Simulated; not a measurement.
# Simulated STM of graphene on Co(0001), part 3 of 3

Aim: Tersoff-Hamann images and vacuum spectra of graphene on Co(0001).

Plane-wave DFT, PBE-D3(BJ), built-in PAW (the session's first sound run).

So far, work function, upper face (eV): step 2 (relaxation) 3.43; step 3 (band densities for the images) 3.41.

### 4. A changed input

Level of this step: plane-wave DFT, PBE-D3(BJ), built-in PAW; Tersoff-Hamann images.

A run with a changed input: it repeats the earlier run that gave the images with kpoints.mp_grid.grid from [30, 30, 1] to [7, 7, 1]; its output block differs too.

File input.yaml:

```yaml
crystal:
  lattice:
    - [2.467, 0.0, 0.0]
    - [-1.2335, 2.1364846711, 0.0]
    - [0.0, 0.0, 25.40683]
  atoms:
    - { symbol: Co, position: [0.3333333333, 0.6666666667, 0.3345557081], spin: 1.7 }
    - { symbol: Co, position: [0.0, 0.0, 0.4146762898], spin: 1.7 }
    - { symbol: Co, position: [0.3333333333, 0.6666666667, 0.4942071549], spin: 1.7 }
    - { symbol: Co, position: [0.0, 0.0, 0.5708010084], spin: 1.7 }
    - { symbol: C, position: [0.0, 0.0, 0.6548081983] }
    - { symbol: C, position: [0.6666666667, 0.3333333333, 0.6542053809] }
magnetization:
  spin_polarized: true
kpoints:
  mp_grid: { grid: [7, 7, 1] }
hamiltonian:
  xc: pbe
  dispersion: d3bj
scf:
  occupations: { method: fermi_dirac, width: 0.05 }
  convergence: { dr2_threshold: 1.0e-09 }
  n_extra_bands: 15
efield:
  axis: 3
  dipole_correction: true
  ramp_position: 0.97
  ramp_width: 0.06
output:
  band_densities: [{ e_range: [-1.0, 0] }, { e_range: [0, 1.0] }]
  write_potential: true
  write_density: true
  volumetric_format: npy
```

Run with:

```bash
$ dft run input.yaml --threads 4 --pin off --max-ram 6144MiB --backend cpu --events-out ev --progress --plain --runs-dir out
```

Numbers of over 12 decimals in the logs are rounded to 6 here.

Output:

```text
[...]
Crystal: 6 atoms, lattice volume = 133.912 Å³
Basis set: ecut = 420 eV, 2539 PW (Γ)
Bands: 53, of which v1, the nominal top of the filled ones, is band 38 counted from 1 (37 counted from 0)
Symmetry: 6 space group operations
k-points: 8 of 49 (time reversal used)
[...]
Starting moments: Σ|m| = 6.8 μB on 4 of 6 sites
[...]
SCF iter   1: F=—  HF=-21005.736304 eV  |F-HF|=—  |Δ(HF+E_count)|=         —  Δρ=6.35e-2 (↑2.65e-2 ↓6.35e-2)  dr2=8.27e0  dr2_m=9.84e-1  M=6.926 μB ∫|m|=7.234 μB  β_m=1.00  ethr=3.10e-3  p=-0.000 e·Å  D=-1.60e-6 V/Å  ΔV_dip=0.00 eV  dr2_dipole=1.19e-1  V_vac-E_F(+/−)=7.52/7.52 eV  ⟨swp⟩=10.4  Hψ=4481  notcnv=0  defer=18
[...]
SCF iter  19: F=-21006.657333 eV  HF=-21006.657333 eV  |F-HF|=8.80e-10  |Δ(HF+E_count)|=  1.02e-10  Δρ=3.61e-7 (↑2.28e-7 ↓3.61e-7)  dr2=5.84e-10  dr2_m=1.82e-11  M=6.285 μB ∫|m|=7.013 μB  ethr=1.00e-12  p=0.048 e·Å  D=6.50e-2 V/Å  ΔV_dip=-1.65 eV  dr2_dipole=1.09e-10  V_vac-E_F(+/−)=3.40/5.05 eV  ⟨swp⟩=11.7  Hψ=3645  notcnv=0
SCF 1 converged in 19 iterations: F = -21006.657333 eV  dr2 = 5.84e-10
[...]
SCF converged after 19 iterations
Magnetization: 6.2853 μB (41.1426 up, 34.8574 down)
Absolute magnetization: 7.0156 μB (∫|ρ↑−ρ↓|, with the PAW one-centre terms)
[...]
Per-site moments (μB) at R_I (Å): [(1.726996, 1.017637), (1.678925, 1.017637), (1.606188, 0.994770), (1.536542, 0.880422), (-0.025198, 0.587567), (0.025034, 0.587567)]
Free energy (F): -21006.657333 eV
[...]
Internal energy: -21006.625025 eV  (E = F + TS)
E sigma→0 (E₀):  -21006.641179 eV
Entropy (-TS):   -0.032308 eV (-5.385 meV/atom)
Fermi energy:    4.861265 eV
Dipole field:    D = 0.065037 V/Å  (p = 0.048130 e·Å, saw-weighted, corrected)
Work function:   Φ+ = 3.3980 eV   Φ− = 5.0504 eV
[...]
--- Band table (eV; the first three rows and the last of 16) ---
  k-point 0 ↑: bands = [... 34 lower, 2.4912, 3.0747, 3.0747, 3.4691, 3.4691, 3.8096, 3.8096, 3.9661, ... 11 higher]
  k-point 1 ↑: bands = [... 34 lower, 2.7278, 2.7674, 3.0029, 3.0900, 3.4115, 3.5952, 3.8004, 4.0141, ... 11 higher]
  k-point 2 ↑: bands = [... 34 lower, 3.1887, 3.2773, 3.3853, 3.5599, 3.5860, 3.8377, 3.9086, 4.0791, ... 11 higher]
  k-point 7 ↓: bands = [... 34 lower, 4.7360, 5.2866, 5.4508, 5.7096, 5.8450, 5.9839, 6.4430, 8.7264, ... 11 higher]
--- Band densities, each state counted as filled ---
  window                                       electrons  max residual (eV)  cut levels
  e_range: [-1, 0]                   3.122449 + 3.571429             3.6e-6           0
  e_range: [0, 1]                    1.102041 + 4.408163             4.3e-4           0
```

Wall time 4.8 s (4 threads of INTEL XEON PLATINUM 8581C at 2.10GHz (Emerald Rapids), shared host); peak memory 0.55 GiB; 17 s of CPU time.

| quantity | this run | earlier run | difference |
| --- | --- | --- | --- |
| work function, upper face (eV) | 3.398 | 3.415 | -0.017 |
| work function, lower face (eV) | 5.050 | 5.083 | -0.033 |
| dipole along the normal (e·Å) | 0.04813 | 0.04859 | -4.6e-4 |
| total moment (μB) | 6.285 | 6.408 | -0.12 |
| decay constant at -1 V (Å⁻¹) | 1.154 | 1.154 | 1.9e-4 |
| corrugation at -1 V, setpoint from 3 Å (Å) | 0.1052 | 0.1142 | -0.0090 |
| corrugation at -1 V, setpoint from 3 Å, polarised tip (Å) | 0.1123 | 0.1247 | -0.012 |
| decay constant at +1 V (Å⁻¹) | 1.135 | 1.013 | 0.12 |
| corrugation at +1 V, setpoint from 3 Å (Å) | 0.06734 | 0.04310 | 0.024 |

What moves beyond 0.01 in its unit (for the dipole 0.5 % and 5e-5 e·Å, for corrugations under 0.1 Å a tenth of their size): decay constant at +1 V (+0.123 Å⁻¹), total moment (-0.123 μB), corrugation at +1 V, setpoint from 3 Å (+0.0242 Å), work function, lower face (-0.0326 eV) and dipole along the normal (-0.000461 e·Å), among others.

The change shows in the results, which are not taken further.

### 5. A changed input

Another changed input: it repeats the earlier run that gave the images with kpoints.mp_grid.grid from [30, 30, 1] to [10, 10, 1]; its output block differs too.

Changes to input.yaml since step 4:

```diff
@@ -15,3 +15,3 @@
 kpoints:
-  mp_grid: { grid: [7, 7, 1] }
+  mp_grid: { grid: [10, 10, 1] }
 hamiltonian:
```

Output:

```text
[...]
Crystal: 6 atoms, lattice volume = 133.912 Å³
Basis set: ecut = 420 eV, 2539 PW (Γ)
Bands: 53, of which v1, the nominal top of the filled ones, is band 38 counted from 1 (37 counted from 0)
Symmetry: 6 space group operations
k-points: 14 of 100 (time reversal used)
[...]
Starting moments: Σ|m| = 6.8 μB on 4 of 6 sites
[...]
SCF iter   1: F=—  HF=-21005.720907 eV  |F-HF|=—  |Δ(HF+E_count)|=         —  Δρ=6.28e-2 (↑2.77e-2 ↓6.28e-2)  dr2=7.97e0  dr2_m=9.93e-1  M=6.897 μB ∫|m|=7.202 μB  β_m=1.00  ethr=3.10e-3  p=-0.000 e·Å  D=-1.60e-6 V/Å  ΔV_dip=0.00 eV  dr2_dipole=7.26e-2  V_vac-E_F(+/−)=7.53/7.53 eV  ⟨swp⟩=10.3  Hψ=7821  notcnv=0  defer=38
[...]
SCF iter  18: F=-21006.686939 eV  HF=-21006.686939 eV  |F-HF|=1.67e-10  |Δ(HF+E_count)|=  5.46e-11  Δρ=1.75e-7 (↑7.88e-8 ↓1.75e-7)  dr2=1.51e-10  dr2_m=4.91e-12  M=6.578 μB ∫|m|=7.279 μB  ethr=1.00e-12  p=0.049 e·Å  D=6.56e-2 V/Å  ΔV_dip=-1.67 eV  dr2_dipole=2.62e-11  V_vac-E_F(+/−)=3.43/5.10 eV  ⟨swp⟩=11.7  Hψ=6187  notcnv=0
SCF 1 converged in 18 iterations: F = -21006.686939 eV  dr2 = 1.51e-10
[...]
SCF converged after 18 iterations
Magnetization: 6.5777 μB (41.2889 up, 34.7111 down)
Absolute magnetization: 7.2809 μB (∫|ρ↑−ρ↓|, with the PAW one-centre terms)
[...]
Per-site moments (μB) at R_I (Å): [(1.811531, 1.017637), (1.739652, 1.017637), (1.697529, 0.994770), (1.577878, 0.880422), (-0.026819, 0.587567), (0.025787, 0.587567)]
Free energy (F): -21006.686939 eV
[...]
Internal energy: -21006.653795 eV  (E = F + TS)
E sigma→0 (E₀):  -21006.670367 eV
Entropy (-TS):   -0.033144 eV (-5.524 meV/atom)
Fermi energy:    4.820244 eV
Dipole field:    D = 0.065588 V/Å  (p = 0.048538 e·Å, saw-weighted, corrected)
Work function:   Φ+ = 3.4303 eV   Φ− = 5.0966 eV
[...]
--- Band table (eV; the first three rows and the last of 28) ---
  k-point 0 ↑: bands = [... 34 lower, 2.4708, 3.0251, 3.0251, 3.4162, 3.4162, 3.7649, 3.7649, 3.9167, ... 11 higher]
  k-point 1 ↑: bands = [... 34 lower, 2.5695, 2.8776, 2.9708, 3.1758, 3.3820, 3.5376, 3.7601, 3.9435, ... 11 higher]
  k-point 2 ↑: bands = [... 34 lower, 2.7795, 2.9107, 3.0014, 3.0875, 3.3583, 3.6488, 3.7522, 3.9931, ... 11 higher]
  k-point 13 ↓: bands = [... 34 lower, 4.7444, 5.2520, 5.5227, 5.7490, 5.8211, 5.9499, 6.3077, 9.3519, ... 11 higher]
--- Band densities, each state counted as filled ---
  window                                       electrons  max residual (eV)  cut levels
  e_range: [-1, 0]                   3.330000 + 4.250000             3.2e-6           0
  e_range: [0, 1]                    0.690000 + 4.260000             4.7e-4           0
```

It took 7.2 s on 4 threads; peak memory 0.64 GiB.

| quantity | this run | earlier run | difference |
| --- | --- | --- | --- |
| work function, upper face (eV) | 3.430 | 3.415 | 0.015 |
| work function, lower face (eV) | 5.097 | 5.083 | 0.014 |
| dipole along the normal (e·Å) | 0.04854 | 0.04859 | -5.4e-5 |
| total moment (μB) | 6.578 | 6.408 | 0.17 |
| decay constant at -1 V (Å⁻¹) | 1.149 | 1.154 | -0.0054 |
| corrugation at -1 V, setpoint from 3 Å (Å) | 0.1075 | 0.1142 | -0.0068 |
| corrugation at -1 V, setpoint from 3 Å, polarised tip (Å) | 0.1170 | 0.1247 | -0.0077 |
| decay constant at +1 V (Å⁻¹) | 0.9862 | 1.013 | -0.027 |
| corrugation at +1 V, setpoint from 3 Å (Å) | 0.04120 | 0.04310 | -0.0019 |

What moves beyond 0.01 in its unit (for the dipole 0.5 % and 5e-5 e·Å, for corrugations under 0.1 Å a tenth of their size): total moment (+0.169 μB), decay constant at +1 V (-0.0266 Å⁻¹), work function, upper face (+0.0154 eV) and work function, lower face (+0.0136 eV).

The change shows in the results, which are not taken further.

### 6. Summary of results

- work function: 3.41 eV
- filled states, sample bias -0.3 V, setpoint the mean density at 3 Å: corrugation 0.038 Å, highest over C
- filled states, sample bias -0.3 V, setpoint the mean density at 4.5 Å: corrugation 0.0020 Å, too flat to name a site
- filled states, sample bias -1 V, setpoint the mean density at 3 Å: corrugation 0.11 Å, highest over C
- filled states, sample bias -1 V, setpoint the mean density at 4.5 Å: corrugation 0.013 Å, highest over C
- filled states, sample bias -2 V, setpoint the mean density at 3 Å: corrugation 0.092 Å, highest over C
- filled states, sample bias -2 V, setpoint the mean density at 4.5 Å: corrugation 0.010 Å, highest over C
- empty states, sample bias +0.3 V, setpoint the mean density at 3 Å: corrugation 0.072 Å, highest over C
- empty states, sample bias +0.3 V, setpoint the mean density at 4.5 Å: corrugation 0.0095 Å, too flat to name a site
- empty states, sample bias +1 V, setpoint the mean density at 3 Å: corrugation 0.043 Å, highest over C
- empty states, sample bias +1 V, setpoint the mean density at 4.5 Å: corrugation 7.5e-4 Å, too flat to name a site
- empty states, sample bias +2 V, setpoint the mean density at 3 Å: corrugation 0.035 Å, highest over C
- empty states, sample bias +2 V, setpoint the mean density at 4.5 Å: corrugation 0.0014 Å, too flat to name a site

The bright spots lie over C in the filled states and over C in the empty states, with corrugations from 7.5e-4 to 0.11 Å. Between 3 and 5 Å the density falls as exp(−2κz) with κ from 0.89 to 1.20 Å⁻¹, so the current drops by a factor of 5.9 to 11 per ångström. A spin-polarised tip changes the corrugation; over all biases run the largest change is from 0.11 to 0.12 Å. The Tersoff-Hamann model takes an s-wave tip and leaves out forces between tip and sample. The metal is strained in the plane to fit the layer, and one registry was run. The magnetic order is the one reached from the typed start; other orders were not compared.

[Logs are printed without paths, hosts, clocks, repeated set-up lines and the standing remarks that a program may print on its own settings, such as how far it seeks lower states.]

[Hosts, paths, dates, database ids (printed as entryN), source tags and the programs' standing remarks are cut or masked in the printed files.]
